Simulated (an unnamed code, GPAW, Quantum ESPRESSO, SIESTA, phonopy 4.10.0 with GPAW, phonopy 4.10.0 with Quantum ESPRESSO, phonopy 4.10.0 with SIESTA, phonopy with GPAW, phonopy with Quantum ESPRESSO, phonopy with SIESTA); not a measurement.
# Ba3Hf (Pm-3m): zone-centre modes from displaced atoms

Wanted: relaxed cell and Γ modes of Ba3Hf (Pm-3m), from more than one program.

Method: DFT PBE, scalar-relativistic, plane waves, JTH PAW pseudopotentials (first level), in Quantum ESPRESSO 7.5.

This is a report of a sequence of runs, with most program output left out.

The structure was built from a prototype and need not be the compound's stable phase.

## Step 1: The starting structure

It takes space group Pm-3m (No. 221, cubic). Conventional cell: a = 5.876 Å, b = 5.876 Å, c = 5.876 Å, α = 90.00°, β = 90.00°, γ = 90.00°. Hf has 12 Ba at 4.15 Å nearest. Nearest to Ba lie 8 Ba at 4.15 Å and 4 Hf at 4.15 Å. Farther neighbours are not listed.

Coordinates:

```cif
data_structure
_symmetry_space_group_name_H-M 'P 1'
_symmetry_Int_Tables_number 1
_cell_length_a 5.8757
_cell_length_b 5.8757
_cell_length_c 5.8757
_cell_angle_alpha 90.000
_cell_angle_beta 90.000
_cell_angle_gamma 90.000
_cell_volume 202.85
loop_
_atom_site_label
_atom_site_type_symbol
_atom_site_fract_x
_atom_site_fract_y
_atom_site_fract_z
_atom_site_occupancy
Hf1 Hf 0.00000 0.00000 0.00000 1
Ba2 Ba 0.00000 0.50000 0.50000 1
Ba3 Ba 0.50000 0.00000 0.50000 1
Ba4 Ba 0.50000 0.50000 0.00000 1
```

## Step 2: A first look

A cheap run with smearing and empty bands tells whether the crystal has a gap, which sets the smearing width and the k meshes later on.

This step: DFT PBE, scalar-relativistic, plane waves, PAW; PAW set soft_1 (unnamed code).

File input.yaml:

```yaml
crystal:
  lattice:
    - [5.87566342, 0.0, 0.0]
    - [0.0, 5.87566342, 0.0]
    - [0.0, 0.0, 5.87566342]
  atoms:
    - { symbol: Hf, position: [0.0, 0.0, 0.0] }
    - { symbol: Ba, position: [0.0, 0.5, 0.5] }
    - { symbol: Ba, position: [0.5, 0.0, 0.5] }
    - { symbol: Ba, position: [0.5, 0.5, 0.0] }
kpoints:
  mp_grid: { grid: [4, 4, 4] }
hamiltonian:
  xc: pbe
  pseudopotentials: { kind: paw, paw: { folder: soft_1 } }
scf:
  occupations: { method: gaussian, width: 0.1 }
output:
  forces: true
  stress: true
  eigenvalues: true
```

Command:

```sh
dft run input.yaml --threads 4 --pin off --max-ram 9216MiB --backend cpu --events-out ev --progress --plain --runs-dir out
```

Elapsed: 1.9 s, on 4 threads of Arm Neoverse V1, shared host; peak memory 0.53 GiB.

Worked out from the results:

* pressure: -1.736 GPa
* volume per atom: 50.71 Å³
* gap on the k-mesh: 0 eV

No gap opens on this mesh, so smearing is kept; the start stands at -1.7 GPa.

## Step 3: Relaxing the cell, Quantum ESPRESSO PBE

A level has its own equilibrium cell, which is sought here; levels that aren't relaxed below take the first one's cell. Plane waves with JTH PAW potentials: the basis doesn't move with the atoms and converges with the cutoff.

This step: DFT PBE, scalar-relativistic, plane waves, JTH PAW pseudopotentials (Quantum ESPRESSO 7.5).

File relax.py:

```python
import os
import numpy as np
from ase.io import read, write
from ase.calculators.espresso import Espresso, EspressoProfile
from ase.constraints import FixSymmetry
from ase.optimize import BFGS
from ase.filters import FrechetCellFilter

def calculator(label):
    return Espresso(profile=EspressoProfile(command='mpirun -n 4 pw.x -nk 4', pseudo_dir=os.path.abspath('pseudo')), directory=label,
                    pseudopotentials={'Hf': 'Hf.upf', 'Ba': 'Ba.upf'}, kpts=(8, 8, 8),
                    input_data=dict(ecutwfc=54.0, ecutrho=270.0, occupations='smearing', smearing='fd', degauss=0.00735, conv_thr=1e-10,
                                    mixing_beta=0.7, electron_maxstep=200, tprnfor=True, tstress=True, disk_io='none'))

atoms = read('POSCAR')
atoms.set_constraint(FixSymmetry(atoms, symprec=1e-3))
atoms.calc = calculator('relax')
opt = BFGS(FrechetCellFilter(atoms), trajectory='relax.traj')
if not opt.run(fmax=0.002, steps=80):
    raise RuntimeError('relaxation not converged')
print('cell', atoms.cell.cellpar().round(4), 'volume per atom', round(atoms.get_volume() / len(atoms), 4))
```

File POSCAR:

```
Hf Ba
 1.0000000000000000
     5.8756634200000004    0.0000000000000000    0.0000000000000000
     0.0000000000000000    5.8756634200000004    0.0000000000000000
     0.0000000000000000    0.0000000000000000    5.8756634200000004
 Hf  Ba 
   1   3
Direct
  0.0000000000000000  0.0000000000000000  0.0000000000000000
  0.0000000000000000  0.5000000000000000  0.5000000000000000
  0.5000000000000000  0.0000000000000000  0.5000000000000000
  0.5000000000000000  0.5000000000000000  0.0000000000000000
```

Command:

```sh
python relax.py
```

Step by step:

| step | energy less that of the first step (eV) | volume (Å³) |
| --- | --- | --- |
| 1 | 0.0000 | 202.85 |
| 2 | -0.0098 | 201.79 |
| 3 | -0.1240 | 176.74 |
| 4 | -0.1251 | 178.41 |
| 5 | -0.1250 | 178.32 |

| conventional cell, symmetrised | before | after | change |
| --- | --- | --- | --- |
| a (Å) | 5.876 | 5.629 | -4.2 % |
| b (Å) | 5.876 | 5.629 | -4.2 % |
| c (Å) | 5.876 | 5.629 | -4.2 % |
| volume (Å³/atom) | 50.71 | 44.58 | -12.1 % |

Final coordinates:

```
CELL_PARAMETERS angstrom
5.62854 0.00000 0.00000
0.00000 5.62854 0.00000
0.00000 0.00000 5.62854
ATOMIC_POSITIONS crystal
Hf 0.00000 0.00000 0.00000
Ba 0.00000 0.50000 0.50000
Ba 0.50000 0.00000 0.50000
Ba 0.50000 0.50000 0.00000
```

Numbers from this step:

- volume per atom: 44.58 Å³

The cutoff is raised for this step, since the stress converges more slowly than the forces and a low one would shrink the cell.

## Step 4: Forces on displaced atoms, Quantum ESPRESSO PBE (own cell)

At the zone centre all cells move alike, so single atoms of the unit cell are moved, by 0.02 Å along the few directions that symmetry leaves unlike.

File forces.py:

```python
import os
import numpy as np
from ase.io import read, write
from ase.calculators.espresso import Espresso, EspressoProfile
from glob import glob

def calculator(label):
    return Espresso(profile=EspressoProfile(command='mpirun -n 4 pw.x -nk 4', pseudo_dir=os.path.abspath('pseudo')), directory=label,
                    pseudopotentials={'Hf': 'Hf.upf', 'Ba': 'Ba.upf'}, kpts=(8, 8, 8),
                    input_data=dict(ecutwfc=40.0, ecutrho=200.0, occupations='smearing', smearing='fd', degauss=0.00735, conv_thr=1e-10,
                                    mixing_beta=0.7, electron_maxstep=200, tprnfor=True, tstress=False, disk_io='none'))

forces = []
for name in sorted(glob('POSCAR-*')):
    atoms = read(name, format='vasp')
    atoms.calc = calculator(name.replace('POSCAR', 'disp'))
    forces.append(atoms.get_forces())
    print(name, 'energy', round(atoms.get_potential_energy(), 6), 'eV  largest force', round(float(abs(forces[-1]).max()), 5), 'eV/A', flush=True)
np.save('forces.npy', np.array(forces))
```

File POSCAR:

```
Hf Ba
 1.0000000000000000
     5.6285437999999992    0.0000000000000000    0.0000000000000000
     0.0000000000000000    5.6285437999999992    0.0000000000000000
     0.0000000000000000    0.0000000000000000    5.6285437999999992
 Hf  Ba 
   1   3
Direct
  0.0000000000000000  0.0000000000000000  0.0000000000000000
  0.0000000000000000  0.5000000000000000  0.5000000000000000
  0.5000000000000000  0.0000000000000000  0.5000000000000000
  0.5000000000000000  0.5000000000000000  0.0000000000000000
```

File displace.py:

```python
import phonopy
from phonopy.interface.calculator import read_crystal_structure, write_supercells_with_displacements

cell, info = read_crystal_structure('POSCAR', interface_mode='vasp')
ph = phonopy.Phonopy(cell, supercell_matrix=[1, 1, 1], primitive_matrix='P')
ph.generate_displacements(distance=0.02)
write_supercells_with_displacements('vasp', ph.supercell, ph.supercells_with_displacements)
ph.save('phonopy_disp.yaml')
print(len(ph.supercells_with_displacements), 'displaced supercells of', len(ph.supercell), 'atoms')
```

Command:

```sh
python displace.py
python forces.py
```

The largest force component is 0.036 eV/Å. The forces are taken at 40 Ry, well under the cutoff of the relaxation, so they carry a larger basis error.

## Step 5: Force constants by phonopy, Quantum ESPRESSO PBE (own cell)

Forces over shifts give the constants, symmetry fills in the rest, and the drift of the forces is removed so that the acoustic modes vanish at Γ.

File phonons.py:

```python
import numpy as np
import phonopy

ph = phonopy.load('phonopy_disp.yaml', produce_fc=False, is_nac=False)
f = np.load('forces.npy')
ph.forces = f - f.mean(axis=1, keepdims=True)
ph.produce_force_constants()
ph.symmetrize_force_constants()
ph.run_qpoints([[0, 0, 0]])
print('THz', np.round(ph.qpoints.frequencies[0], 3))
ph.set_irreps([0, 0, 0], degeneracy_tolerance=0.05)
ph.show_irreps()
```

Command:

```sh
python phonons.py
```

Numbers from this step:

```
highest optical zone-centre mode (no LO-TO term) : 83.45 cm⁻¹
lowest optical zone-centre mode                  : 54.05 cm⁻¹
```

No LO-TO term; unit eigenvectors of the mass-weighted matrix. The modes at Γ (shares of kinetic energy by element, %):

| mode | frequency (cm⁻¹) | symmetry | Hf % | Ba % |
| --- | --- | --- | --- | --- |
| 1 | 0.0 | T1u | 30 | 70 |
| 2 | 0.0 | T1u | 30 | 70 |
| 3 | 0.0 | T1u | 30 | 70 |
| 4 | 54.0 | T2u | 0 | 100 |
| 5 | 54.0 | T2u | 0 | 100 |
| 6 | 54.0 | T2u | 0 | 100 |
| 7 | 62.6 | T1u | 69 | 31 |
| 8 | 62.6 | T1u | 69 | 31 |
| 9 | 62.6 | T1u | 69 | 31 |
| 10 | 83.5 | T1u | 0 | 100 |
| 11 | 83.5 | T1u | 0 | 100 |
| 12 | 83.5 | T1u | 0 | 100 |

Displacements in mode 6 (54.0 cm⁻¹), the largest set to 1:
```
Hf1  0.00  0.00  0.00
Ba2  0.00  0.00  1.00
Ba3  0.45  0.00 -1.00
Ba4 -0.45  0.00  0.00
```

Displacements in mode 10 (83.5 cm⁻¹), the largest set to 1:
```
Hf1  0.07  0.00  0.00
Ba2  1.00  0.00  0.00
Ba3 -0.55  0.00  0.00
Ba4 -0.55  0.00  0.00
```

The lowest optical mode at Γ lies at 54 cm⁻¹.

## Step 6: Relaxing the cell, GPAW PBE

A level has its own equilibrium cell, which is sought here; levels that aren't relaxed below take the first one's cell. Plane waves don't move with the atoms and converge with the cutoff; the PAW setups add fixed atomic parts.

This step: DFT PBE, scalar-relativistic, plane waves, GPAW PAW setups (GPAW 26.7.0).

File relax.py:

```python
import os
import numpy as np
from ase.io import read, write
from gpaw import GPAW, PW, FermiDirac
from ase.constraints import FixSymmetry
from ase.optimize import BFGS
from ase.filters import FrechetCellFilter

def calculator(label):
    return GPAW(mode=PW(650), xc='PBE', kpts={'size': (8, 8, 8), 'gamma': True}, occupations=FermiDirac(0.1),
                convergence={'forces': 1e-4, 'density': 1e-7}, maxiter=200, txt=label + '.txt')

atoms = read('POSCAR')
atoms.set_constraint(FixSymmetry(atoms, symprec=1e-3))
atoms.calc = calculator('relax')
opt = BFGS(FrechetCellFilter(atoms), trajectory='relax.traj')
if not opt.run(fmax=0.002, steps=80):
    raise RuntimeError('relaxation not converged')
print('cell', atoms.cell.cellpar().round(4), 'volume per atom', round(atoms.get_volume() / len(atoms), 4))
```

POSCAR is that of step 4.

Command:

```sh
mpirun -n 4 gpaw python relax.py
```

Little changed from the start: no atom moved by 0.005 Å and no cell edge by 0.1 %.

Worked out from the results:

| Property | Result |
| --- | --- |
| volume per atom | 44.60 Å³ |

Its volume is 0.1 % above that of the first level. The cutoff is raised for this step, since the stress converges more slowly than the forces and a low one would shrink the cell.

## Step 7: Displaced cells, GPAW PBE (own cell)

File forces.py:

```python
import os
import numpy as np
from ase.io import read, write
from gpaw import GPAW, PW, FermiDirac
from glob import glob
from ase.parallel import parprint, world

def calculator(label):
    return GPAW(mode=PW(600), xc='PBE', kpts={'size': (8, 8, 8), 'gamma': True}, occupations=FermiDirac(0.1),
                convergence={'forces': 1e-4, 'density': 1e-7}, maxiter=200, txt=label + '.txt')

forces = []
for name in sorted(glob('POSCAR-*')):
    atoms = read(name, format='vasp')
    atoms.calc = calculator(name.replace('POSCAR', 'disp'))
    forces.append(atoms.get_forces())
    parprint(name, 'energy', round(atoms.get_potential_energy(), 6), 'eV  largest force', round(float(abs(forces[-1]).max()), 5), 'eV/A', flush=True)
if world.rank == 0:
    np.save('forces.npy', np.array(forces))
```

File POSCAR:

```
Hf Ba
 1.0000000000000000
     5.6295387000000030    0.0000000000000000    0.0000000000000000
     0.0000000000000000    5.6295387000000030    0.0000000000000000
     0.0000000000000000    0.0000000000000000    5.6295387000000030
 Hf  Ba 
   1   3
Direct
  0.0000000000000000  0.0000000000000000  0.0000000000000000
  0.0000000000000000  0.5000000000000000  0.5000000000000000
  0.5000000000000000  0.0000000000000000  0.5000000000000000
  0.5000000000000000  0.5000000000000000  0.0000000000000000
```

displace.py is that of step 4.

Command:

```sh
python displace.py
mpirun -n 4 gpaw python forces.py
```

Worked out from the results:

| Quantity | Value |
| --- | --- |
| net force left over, by displaced cell | 0, 0 eV/Å |

The largest force component is 0.036 eV/Å.

## Step 8: Force constants by phonopy, GPAW PBE (own cell)

phonons.py is that of step 5.

Command:

```sh
python phonons.py
```

Worked out from the results:

```
highest optical zone-centre mode (no LO-TO term) : 83.1 cm⁻¹
lowest optical zone-centre mode                  : 54.38 cm⁻¹
```

No LO-TO term; unit eigenvectors of the mass-weighted matrix. Modes at Γ, with each element's share of the kinetic energy:

| mode | frequency (cm⁻¹) | symmetry | Hf % | Ba % |
| --- | --- | --- | --- | --- |
| 1 | 0.0 | T1u | 30 | 70 |
| 2 | 0.0 | T1u | 30 | 70 |
| 3 | 0.0 | T1u | 30 | 70 |
| 4 | 54.4 | T2u | 0 | 100 |
| 5 | 54.4 | T2u | 0 | 100 |
| 6 | 54.4 | T2u | 0 | 100 |
| 7 | 62.9 | T1u | 69 | 31 |
| 8 | 62.9 | T1u | 69 | 31 |
| 9 | 62.9 | T1u | 69 | 31 |
| 10 | 83.1 | T1u | 0 | 100 |
| 11 | 83.1 | T1u | 0 | 100 |
| 12 | 83.1 | T1u | 0 | 100 |

Displacements in mode 4 (54.4 cm⁻¹), the largest set to 1:
```
Hf1  0.00  0.00  0.00
Ba2  0.00  0.20  1.00
Ba3  0.39  0.00 -1.00
Ba4 -0.39 -0.20  0.00
```

Displacements in mode 12 (83.1 cm⁻¹), the largest set to 1:
```
Hf1  0.07  0.00  0.00
Ba2  1.00  0.01  0.01
Ba3 -0.55 -0.01  0.01
Ba4 -0.55  0.01 -0.01
```

The highest optical mode goes from 83.5 cm⁻¹ in the first level to 83.1 cm⁻¹, in a cell 0.1 % larger.

## Step 9: The two compared: Quantum ESPRESSO PBE JTH PAW 40 (own cell) and GPAW PBE 600 (own cell)

Modes are matched by rank at each shared wavevector, so modes of unlike symmetry can be paired where their order differs.

Worked out from the results:

- root-mean-square difference: 0.33 cm⁻¹
- largest difference: 0.35 cm⁻¹

Mode numbers are those of the first run; the acoustic modes at Γ are left out. Frequencies side by side, by row:

| q (reciprocal lattice) | mode | Quantum ESPRESSO PBE JTH PAW 40 (own cell) (cm⁻¹) | GPAW PBE 600 (own cell) (cm⁻¹) |
| --- | --- | --- | --- |
| 0 0 0 | 4 | 54.05 | 54.38 |
| 0 0 0 | 5 | 54.05 | 54.38 |
| 0 0 0 | 6 | 54.05 | 54.38 |
| 0 0 0 | 7 | 62.59 | 62.91 |
| 0 0 0 | 8 | 62.59 | 62.91 |
| 0 0 0 | 9 | 62.59 | 62.91 |
| 0 0 0 | 10 | 83.45 | 83.1 |
| 0 0 0 | 11 | 83.45 | 83.1 |
| 0 0 0 | 12 | 83.45 | 83.1 |

The largest difference on the solved modes is 0.35 cm⁻¹, 0.42 % of the first level's highest frequency.

## Step 10: Forces on displaced atoms, SIESTA PBE SZP

Strictly confined atomic orbitals (SZP) keep the basis small; forces then carry an error of the basis and a ripple from the real-space grid.

This step: DFT PBE, numerical atomic orbitals (SZP), PseudoDojo norm-conserving pseudopotentials converted to PSML (SIESTA 5.4.2).

File forces.py:

```python
import os
import numpy as np
from ase.io import read, write
from ase.units import Rydberg
from ase.calculators.siesta import Siesta
from ase.calculators.siesta.parameters import Species
from glob import glob

def calculator(label):
    return Siesta(label='siesta', directory=label, command='mpirun -n 4 siesta < PREFIX.fdf > PREFIX.out', xc='PBE', basis_set='SZP',
                  energy_shift=0.002 * Rydberg, mesh_cutoff=800 * Rydberg, spin='non-polarized', pseudo_path=os.path.abspath('pseudo'), symlink_pseudos=True,
                  species=[Species(symbol=e, basis_set='SZP', pseudopotential=e + '.psml') for e in ['Hf', 'Ba']],
                  fdf_arguments={'kgrid.MonkhorstPack': ['8 0 0 0.0', '0 8 0 0.0', '0 0 8 0.0'], 'SCF.DM.Tolerance': 1e-6, 'MaxSCFIterations': 200, 'SCF.MustConverge': True,
                                 'ElectronicTemperature': '0.1 eV', 'SCF.Mixer.Weight': 0.2, 'SCF.Mixer.History': 8, 'Diag.ParallelOverK': True,
                                 'Grid.CellSampling': ['0.5 0.5 0.0', '0.5 0.0 0.5', '0.0 0.5 0.5']})

forces = []
for name in sorted(glob('POSCAR-*')):
    atoms = read(name, format='vasp')
    atoms.calc = calculator(name.replace('POSCAR', 'disp'))
    forces.append(atoms.get_forces())
    print(name, 'energy', round(atoms.get_potential_energy(), 6), 'eV  largest force', round(float(abs(forces[-1]).max()), 5), 'eV/A', flush=True)
np.save('forces.npy', np.array(forces))
```

File POSCAR:

```
Hf Ba
 1.0000000000000000
     5.6285437999999992    0.0000000000000000    0.0000000000000000
     0.0000000000000000    5.6285437999999992    0.0000000000000000
     0.0000000000000000    0.0000000000000000    5.6285437999999992
 Hf  Ba 
   1   3
Direct
  0.0000000000000000  0.0000000000000000  0.0000000000000000
  0.0000000000000000  0.5000000000000000  0.5000000000000000
  0.5000000000000000  0.0000000000000000  0.5000000000000000
  0.5000000000000000  0.5000000000000000  0.0000000000000000
```

displace.py is that of step 7.

Command:

```sh
python displace.py
python forces.py
```

Numbers from this step:

```
net force left over, by displaced cell : 0, 1.00e-5 eV/Å
```

The largest force components lie between 0.078 and 0.085 eV/Å.

## Step 11: Force constants by phonopy, SIESTA PBE SZP

phonons.py is that of step 8.

Command:

```sh
python phonons.py
```

Numbers from this step:

```
highest optical zone-centre mode (no LO-TO term) : 140.2 cm⁻¹
lowest optical zone-centre mode                  : 58.57 cm⁻¹
```

[end of part 1 of 2]

[Host names and launcher messages were left out of these logs when they were recorded.]

[Logs are printed without paths, hosts, clocks, repeated set-up lines and the standing remarks that a program may print on its own settings, such as how far it seeks lower states.]

[Hosts, paths, dates, database ids (printed as entryN), source tags and the programs' standing remarks are cut or masked in the printed files.]
